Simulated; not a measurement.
# CaSiS3 (model cell, started as cubic perovskite with Si in the octahedra), mode at q = (-0.5, -0.5, -0.5) of 181.9i cm⁻¹, pattern of space group no. 167: energy from the parent against largest atomic shift, fitted and tested on a withheld row

System: CaSiS3 (model cell, started as cubic perovskite with Si in the octahedra), mode at q = (-0.5, -0.5, -0.5) of 181.9i cm⁻¹, pattern of space group no. 167, 2 Ca, 2 Si and 6 S in the cell. Cell as run: a = 6.393, b = 6.393, c = 6.393 Å, angles 90.0, 60.0, 60.0°, 10 atoms. From the study “What CaSiS3 (model cell, started as cubic perovskite with Si in the octahedra) distorts into”.

Method: DFT LDA, scalar-relativistic, plane waves, PAW; PAW set soft_1. Settings shared by all rows: cutoff 420 eV. Each path keeps the symmetry of its pattern, so a lower phase may lie along a pattern not tried. A phonon run warned that its eigensolver left some bands unconverged in a pass. The starting cell was built on a prototype and not taken from a measurement, so the phase need not exist.

Computed values, one withheld:

```
largest atomic shift (Å)  energy from the parent (meV/atom)
                       0                                0.0
                    0.04                                  ?
                    0.08                               -6.3
                    0.14                              -20.2
                    0.22                              -49.5
                    0.32                              -95.6
                    0.45                             -147.3
                     0.6                             -148.0
```

Q: What energy from the parent should the row at largest atomic shift = 0.04 Å hold? Fit a suitable law to the other rows.

**Law.** Measured from the parent, where it is zero, the energy is expanded in even powers of the amplitude, as for a mode whose two signs are alike. In symbols, E = c2 u² + c4 u⁴ + c6 u⁶, with energy from the parent in meV/atom.

**Fit.** Least squares on 6 rows gives c2 = -1120.82, c4 = 1888.31 and c6 = 231.609.

```
largest atomic shift (Å)  computed      fit  computed − fit
                    0.08      -6.3    -7.10            0.80
                    0.14     -20.2   -21.24            1.04
                    0.22     -49.5   -49.80            0.30
                    0.32     -95.6   -94.72           -0.88
                    0.45    -147.3  -147.61            0.31
                     0.6    -148.0  -147.96           -0.04
```

The quadratic term is negative, so the parent is unstable along this mode; the fit's minimum lies at u = 0.531 Å, 161 meV/atom down.

**Prediction.** At largest atomic shift = 0.04 Å the law predicts -1.79 meV/atom. The computed value is -1.5 meV/atom, 0.29 above the prediction. The row lies between zero, where the law vanishes, and the first fitted row, so this is an interpolation. The miss is smaller than the rms residual of the fit, 0.67.

Wall times in the study that this comes from, which may hold more runs than are used here (LDA, CaSiS3, cutoff 420 eV), all on 4 threads of Arm Neoverse V1, shared host:

| run | atoms | k-mesh | q-mesh | runs | wall time |
| --- | --- | --- | --- | --- | --- |
| SCF | 5 | 4×4×4 | – | 1 | 0.55 s |
| cell relaxation | 5 | 4×4×4 | – | 1 | 1.8 s |
| cell relaxation | 5 | 8×8×8 | – | 2 | 3.9 to 4.9 s each |
| DFPT phonons | 5 | 8×8×8 | – | 1 | 27 s |
| DFPT phonons | 5 | 8×8×8 | 4×4×4 | 1 | 11 min |
| SCF | 10 | 8×8×8 | – | 16 | 4.1 to 9.9 s each |
| cell relaxation | 10 | 8×8×8 | – | 2 | 29 to 78 s each |
| DFPT phonons | 10 | 8×8×8 | – | 1 | 8.3 min |

[Logs are printed without paths, hosts, clocks, repeated set-up lines and the standing remarks that a program may print on its own settings, such as how far it seeks lower states.]

[Hosts, paths, dates, database ids (printed as entryN), source tags and the programs' standing remarks are cut or masked in the printed files.]
